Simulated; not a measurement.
# SrCl2 (111) on Al(111): work function and capacitance

How does SrCl2 (111) on Al(111) act as a gate dielectric or work-function layer?

Method: plane-wave DFT, PBE-D3(BJ), built-in PAW.

Report form: the programs' logs are mostly left out.

**1. The starting structure**

The cell holds 12 atoms: 12 Al. Cell: a = 4.936 Å, b = 4.936 Å, c = 25.043 Å, α = 90.0°, β = 90.0°, γ = 120.0°. Vacuum lies along c.

**2. The bare metal**

The metal alone, strained to the film's lattice, gives the work function from which the change is counted. The dipole correction removes the false field that a one-sided slab makes across the periodic vacuum, so each face gets a flat vacuum level of its own.

Contents of input.yaml:

```yaml
crystal:
  lattice:
    - [4.93560533, 0.0, 0.0]
    - [-2.46780267, 4.2743596, 0.0]
    - [0.0, 0.0, 25.0427753112]
  atoms:
    - { symbol: Al, position: [0.0, 0.0, 0.3593850876] }
    - { symbol: Al, position: [0.33333333, 0.66666667, 0.3593850876] }
    - { symbol: Al, position: [0.66666667, 0.33333333, 0.3593850876] }
    - { symbol: Al, position: [0.0, 0.33333333, 0.4531283625] }
    - { symbol: Al, position: [0.33333333, 0.0, 0.4531283625] }
    - { symbol: Al, position: [0.66666667, 0.66666667, 0.4531283625] }
    - { symbol: Al, position: [0.0, 0.66666667, 0.5468716375] }
    - { symbol: Al, position: [0.33333333, 0.33333333, 0.5468716375] }
    - { symbol: Al, position: [0.66666667, 0.0, 0.5468716375] }
    - { symbol: Al, position: [0.0, 0.0, 0.6406149124] }
    - { symbol: Al, position: [0.33333333, 0.66666667, 0.6406149124] }
    - { symbol: Al, position: [0.66666667, 0.33333333, 0.6406149124] }
kpoints:
  mp_grid: { grid: [12, 12, 1] }
hamiltonian:
  xc: pbe
  dispersion: d3bj
scf:
  occupations: { method: fermi_dirac, width: 0.1 }
  convergence: { dr2_threshold: 1.0e-09 }
efield:
  axis: 3
  dipole_correction: true
  ramp_position: 0.97
  ramp_width: 0.06
relax:
  f_tol: 0.01
  max_steps: 90
  constraints: [{ sites: [0, 1, 2, 3, 4, 5] }]
output:
  write_potential: true
  write_density: true
  volumetric_format: npy
```

Command:

```
$ dft run input.yaml --threads 4 --pin off --max-ram 12288MiB --backend cpu --events-out ev --progress --plain --runs-dir out
```

Wall time 23 s (4 threads of Arm Neoverse V1, shared host); peak memory 0.87 GiB.

Relaxation path:

```tsv
step	energy less that of the first step (eV)	largest force component (eV/Å)
1	0.0000	0.1328
2	-0.0340	0.0602
3	-0.0349	0.0124
4	-0.0350	0.0001
```

Forces are held to the 18 operations that the run works with; a distortion that breaks them can't arise in this run.

The atoms that moved most (Å):

```tsv
atom	dx	dy	dz	length
Al11	0.000	0.000	-0.129	0.129
Al12	0.000	0.000	-0.129	0.129
Al10	0.000	0.000	-0.129	0.129
Al7	0.000	0.000	-0.089	0.089
Al8	0.000	0.000	-0.089	0.089
Al9	0.000	0.000	-0.089	0.089
```

Final coordinates:

```cif
data_structure
_symmetry_space_group_name_H-M 'P 1'
_symmetry_Int_Tables_number 1
_cell_length_a 4.9356
_cell_length_b 4.9356
_cell_length_c 25.0428
_cell_angle_alpha 90.000
_cell_angle_beta 90.000
_cell_angle_gamma 120.000
_cell_volume 528.32
loop_
_atom_site_label
_atom_site_type_symbol
_atom_site_fract_x
_atom_site_fract_y
_atom_site_fract_z
_atom_site_occupancy
Al1 Al 0.00000 0.00000 0.35939 1
Al2 Al 0.33333 0.66667 0.35939 1
Al3 Al 0.66667 0.33333 0.35939 1
Al4 Al 0.00000 0.33333 0.45313 1
Al5 Al 0.33333 0.00000 0.45313 1
Al6 Al 0.66667 0.66667 0.45313 1
Al7 Al 0.00000 0.66667 0.54332 1
Al8 Al 0.33333 0.33333 0.54332 1
Al9 Al 0.66667 0.00000 0.54332 1
Al10 Al 0.00000 0.00000 0.63545 1
Al11 Al 0.33333 0.66667 0.63545 1
Al12 Al 0.66667 0.33333 0.63545 1
```

Numbers from this step:

```
energy at zero smearing   : -6450.8626 eV
work function, upper face : 4.026 eV
dipole along the normal   : -0.001264 e·Å
```

Running mean over 2.348 and then 4.03 Å of the planar mean; the ramp of the sawtooth is left out. Electron's electrostatic potential energy less the Fermi level against z:

```tsv
z (Å)	electron's electrostatic potential energy less the Fermi level (eV)
3.5	4.01
4.0	4.00
4.5	3.98
5.0	3.90
5.5	3.64
6.0	3.11
6.5	2.29
7.0	1.28
7.5	0.221
8.0	-0.841
8.5	-1.89
9.0	-2.88
9.5	-3.72
10.0	-4.31
10.5	-4.62
11.0	-4.74
11.5	-4.77
12.0	-4.79
12.5	-4.81
13.0	-4.83
13.5	-4.83
14.0	-4.80
14.5	-4.66
15.0	-4.30
15.5	-3.66
16.0	-2.78
16.5	-1.75
17.0	-0.677
17.5	0.405
18.0	1.47
18.5	2.46
19.0	3.23
19.5	3.71
20.0	3.93
20.5	4.00
21.0	4.02
21.5	4.02
```

The relaxation took 4 steps and lowered the energy by 0.035 eV; the largest force on the free atoms ends at 1.2e-4 eV/Å.

The work function of the upper face is 4.03 eV.

**3. Film on the metal, relaxed, 15 atoms, units 1**

System of this step: 1 unit of SrCl2 (111) on Al(111). The cell holds 15 atoms: 12 Al, 2 Cl and 1 Sr. Its edges and angles: a = 4.936 Å, b = 4.936 Å, c = 28.931 Å, α = 90.0°, β = 90.0°, γ = 120.0°. Regions: metal, 12 atoms (12 Al); film, 3 atoms (2 Cl and 1 Sr). Vacuum lies along c.

The structure is relaxed first, because levels and dipoles at a surface follow the positions of the outer atoms.

input.yaml, the sections that differ from step 2:

```yaml
crystal:
  lattice:
    - [4.93560533, 0.0, 0.0]
    - [-2.46780267, 4.2743596, 0.0]
    - [0.0, 0.0, 28.9309277507]
  atoms:
    - { symbol: Al, position: [0.0, 0.0, 0.3110857722] }
    - { symbol: Al, position: [0.33333333, 0.66666667, 0.3110857722] }
    - { symbol: Al, position: [0.66666667, 0.33333333, 0.3110857722] }
    - { symbol: Al, position: [0.0, 0.33333333, 0.3922304832] }
    - { symbol: Al, position: [0.33333333, 0.0, 0.3922304832] }
    - { symbol: Al, position: [0.66666667, 0.66666667, 0.3922304832] }
    - { symbol: Al, position: [0.0, 0.66666667, 0.4733751941] }
    - { symbol: Al, position: [0.33333333, 0.33333333, 0.4733751941] }
    - { symbol: Al, position: [0.66666667, 0.0, 0.4733751941] }
    - { symbol: Al, position: [0.0, 0.0, 0.5545199051] }
    - { symbol: Al, position: [0.33333333, 0.66666667, 0.5545199051] }
    - { symbol: Al, position: [0.66666667, 0.33333333, 0.5545199051] }
    - { symbol: Cl, position: [0.3333333333, 0.3333333333, 0.6192672238] }
    - { symbol: Sr, position: [0.9999999933, 0.6666666733, 0.6540907258] }
    - { symbol: Cl, position: [0.6666666633, 3.3e-09, 0.6889142278] }
# kpoints, hamiltonian, scf, efield, relax, output: as in step 2
```

It took 3.2 min on 4 threads; peak memory 1.2 GiB.

Step by step:

```tsv
step	energy less that of the first step (eV)	largest force component (eV/Å)
1	0.0000	2.5931
2	-0.6355	1.7442
3	-0.9606	0.7338
4	-1.0932	0.2084
5	-1.1648	0.1280
6	-1.2024	0.0859
7	-1.2219	0.0619
8	-1.2256	0.1256
9	-1.2284	0.0166
10	-1.2284	0.0009
```

Forces are held to the 3 operations that the run works with; a distortion that breaks them can't arise in this run.

The atoms that moved most (Å):

```tsv
atom	dx	dy	dz	length
Cl15	0.000	0.000	1.111	1.111
Cl13	0.000	0.000	1.026	1.026
Sr14	0.000	0.000	1.009	1.009
Al10	-0.003	-0.007	-0.136	0.136
Al12	0.008	0.001	-0.136	0.136
Al11	-0.005	0.006	-0.136	0.136
Al9	0.000	0.000	-0.095	0.095
Al8	0.000	0.000	-0.092	0.092
```

Final coordinates:

```cif
data_structure
_symmetry_space_group_name_H-M 'P 1'
_symmetry_Int_Tables_number 1
_cell_length_a 4.9356
_cell_length_b 4.9356
_cell_length_c 28.9309
_cell_angle_alpha 90.000
_cell_angle_beta 90.000
_cell_angle_gamma 120.000
_cell_volume 610.34
loop_
_atom_site_label
_atom_site_type_symbol
_atom_site_fract_x
_atom_site_fract_y
_atom_site_fract_z
_atom_site_occupancy
Al1 Al 0.00000 0.00000 0.31109 1
Al2 Al 0.33333 0.66667 0.31109 1
Al3 Al 0.66667 0.33333 0.31109 1
Al4 Al 0.00000 0.33333 0.39223 1
Al5 Al 0.33333 0.00000 0.39223 1
Al6 Al 0.66667 0.66667 0.39223 1
Al7 Al 0.00000 0.66667 0.47027 1
Al8 Al 0.33333 0.33333 0.47019 1
Al9 Al 0.66667 0.00000 0.47008 1
Al10 Al 0.99856 0.99825 0.54983 1
Al11 Al 0.33302 0.66811 0.54983 1
Al12 Al 0.66842 0.33365 0.54983 1
Cl13 Cl 0.33333 0.33333 0.65471 1
Sr14 Sr 0.00000 0.66667 0.68897 1
Cl15 Cl 0.66667 0.00000 0.72733 1
```

Numbers from this step:

* energy at zero smearing: -12161.8122 eV
* work function, upper face: 4.061 eV
* work function, lower face: 3.991 eV
* dipole along the normal: -0.008165 e·Å
* step between the vacuum levels: 0.07003 eV

Running mean over 2.348 and then 4.03 Å of the planar mean; the ramp of the sawtooth is left out. Electron's electrostatic potential energy less the Fermi level against z:

z (Å), electron's electrostatic potential energy less the Fermi level (eV) and a bar from the least value:
```
        4       3.98 ##############################
        5       3.87 #############################
        6       3.09 ###########################
        7       1.27 #####################
        8      -0.85 #############
        9      -2.89 #######
       10      -4.31 ##
       11      -4.74 
       12      -4.80 
       13      -4.84 
       14      -4.81 
       15      -4.32 ##
       16      -3.16 ######
       17      -2.46 ########
       18      -2.80 #######
       19      -3.40 #####
       20      -3.56 ####
       21      -2.41 ########
       22       0.05 #################
       23       2.47 #########################
       24       3.71 #############################
       25       4.04 ##############################
```

The relaxation took 10 steps and lowered the energy by 1.2 eV; the largest force on the free atoms ends at 9.1e-4 eV/Å.

The work function is now 4.06 eV, +0.03 eV from the bare metal.

**4. Atoms held, 15 atoms, units 1, field 0.1 V/Å**

A sawtooth potential applies the field, turning back in the middle of the vacuum. With the dipole correction the typed value is the field outside the slab. The induced dipole is small, so the SCF threshold is tight.

Contents of input.yaml:

```yaml
crystal:
  lattice:
    - [4.9356053307, 2.9e-09, 0.0]
    - [-2.4678026678, 4.274359598, 0.0]
    - [0.0, 0.0, 28.9309277507]
  atoms:
    - { symbol: Al, position: [-3.3e-09, -3.3e-09, 0.3110857722] }
    - { symbol: Al, position: [0.3333333333, 0.66666667, 0.3110857722] }
    - { symbol: Al, position: [0.66666667, 0.3333333333, 0.3110857722] }
    - { symbol: Al, position: [0.0, 0.3333333333, 0.3922304832] }
    - { symbol: Al, position: [0.3333333333, 0.0, 0.3922304832] }
    - { symbol: Al, position: [0.6666666667, 0.6666666667, 0.3922304832] }
    - { symbol: Al, position: [0.0, 0.6666666667, 0.4702691587] }
    - { symbol: Al, position: [0.3333333333, 0.3333333333, 0.4701941889] }
    - { symbol: Al, position: [0.6666666667, 0.0, 0.4700777804] }
    - { symbol: Al, position: [-0.0014404517, -0.0017524381, 0.5498264986] }
    - { symbol: Al, position: [0.333021347, 0.6681071184, 0.5498264986] }
    - { symbol: Al, position: [0.6684191048, 0.3336453197, 0.5498264986] }
    - { symbol: Cl, position: [0.3333333333, 0.3333333333, 0.6547146456] }
    - { symbol: Sr, position: [1.0, 0.6666666667, 0.6889689227] }
    - { symbol: Cl, position: [0.6666666667, 0.0, 0.727327985] }
kpoints:
  mp_grid: { grid: [12, 12, 1] }
hamiltonian:
  xc: pbe
  dispersion: d3bj
scf:
  occupations: { method: fermi_dirac, width: 0.1 }
  convergence: { dr2_threshold: 1.0e-10 }
efield:
  axis: 3
  dipole_correction: true
  ramp_position: 0.97
  ramp_width: 0.06
  amplitude: 0.1
output:
  write_potential: true
  write_density: true
  volumetric_format: npy
```

It took 38 s on 4 threads; peak memory 1.4 GiB.

This step gave:

```yaml
energy_at_zero_smearing: -12161.8190 eV
dipole_along_the_normal: 0.1468 e·Å
```

The dipole is 0.147 e·Å.

**5. Atoms held, 15 atoms, units 1, field -0.1 V/Å**

Edit input.yaml of step 4 so:

```diff
@@ -34,3 +34,3 @@
   ramp_width: 0.06
-  amplitude: 0.1
+  amplitude: -0.1
 output:
```

Elapsed: 38 s, on 4 threads; peak memory 1.4 GiB; 2.5 min of CPU time.

This step gave:

```
energy at zero smearing : -12161.8207 eV
dipole along the normal : -0.1631 e·Å
```

The dipole is -0.163 e·Å.

**6. Response with the atoms held, 15 atoms, units 1**

This step: plane-wave DFT, PBE-D3(BJ), built-in PAW; a film on a metal in a field, atoms held.

The two fields give this film's response with the atoms held: the electronic part.

Numbers from this step:

```yaml
equivalent_conductor_thickness_p_eps_0ae: 13.29 Å
distance_between_the_outer_atoms: 12.04 Å
vacuum_equivalent_thickness: 0.5018 Å
film_thickness: 5.135 Å
```

Local field over the applied field, running mean. From the potentials at -0.1 and 0.1 V/Å; running mean over 2.348 and then 4.03 Å. The local field over applied field by z:

```tsv
z (Å)	local field over applied field
5	0.930
6	0.786
7	0.566
8	0.329
9	0.134
10	0.0267
11	-4.9e-4
12	-1.8e-4
13	-5.7e-4
14	1.7e-4
15	0.0215
16	0.0800
17	0.157
18	0.229
19	0.289
20	0.359
21	0.474
22	0.637
23	0.804
24	0.927
```

Electrons, planar mean, per unit field. Induced electron density against z:

z (Å), induced electron density (e/Å³ per V/Å) and a bar from the least value:
```
      4.5    0.00004 #############
      5.0    0.00010 #############
      5.5    0.00024 ##############
      6.0    0.00054 ###############
      6.5    0.00117 ##################
      7.0    0.00231 ########################
      7.5    0.00352 ##############################
      8.0    0.00317 ############################
      8.5    0.00053 ###############
      9.0   -0.00085 ########
      9.5    0.00002 #############
     10.0    0.00040 ###############
     10.5   -0.00007 ############
     11.0   -0.00026 ###########
     11.5    0.00012 #############
     12.0    0.00016 #############
     12.5   -0.00011 ############
     13.0   -0.00014 ############
     13.5    0.00012 #############
     14.0    0.00016 #############
     14.5   -0.00018 ############
     15.0   -0.00022 ############
     15.5    0.00032 ##############
     16.0    0.00042 ###############
     16.5   -0.00113 #######
     17.0   -0.00211 ##
     17.5   -0.00121 #######
     18.0    0.00012 #############
     18.5    0.00018 #############
     19.0    0.00046 ###############
     19.5    0.00029 ##############
     20.0   -0.00002 ############
     20.5   -0.00043 ##########
     21.0   -0.00095 ########
     21.5   -0.00163 ####
     22.0   -0.00254 
     22.5   -0.00158 #####
     23.0   -0.00068 #########
     23.5   -0.00025 ###########
     24.0   -0.00008 ############
     24.5   -0.00003 ############
```

By hand: between -0.1 and 0.1 V/Å the dipole changes by 0.3099 e·Å, a slope of 1.549 e·Å²/V. A perfect conductor of thickness t has p = ε₀AEt, so t = 180.95 × 1.549 / 21.097 = 13.29 Å (e/ε₀ = 180.95 V·Å, A in Å²).

From the metal's top layer to the film's top atom it is 5.1 Å, gap included. Seen from far outside, the potential is that of a bare conductor whose surface lies 0.50 Å under the top atom: the vacuum-equivalent thickness, 0.50 Å.

(Continued in part 2 of 3.)

[Logs are printed without paths, hosts, clocks, repeated set-up lines and the standing remarks that a program may print on its own settings, such as how far it seeks lower states.]

[Hosts, paths, dates, database ids (printed as entryN), source tags and the programs' standing remarks are cut or masked in the printed files.]

[Maps of the electrostatic potential energy from the program leave out the sawtooth potential of an applied field or a dipole correction, so their vacuum need not be flat; planar profiles and work functions include it.]
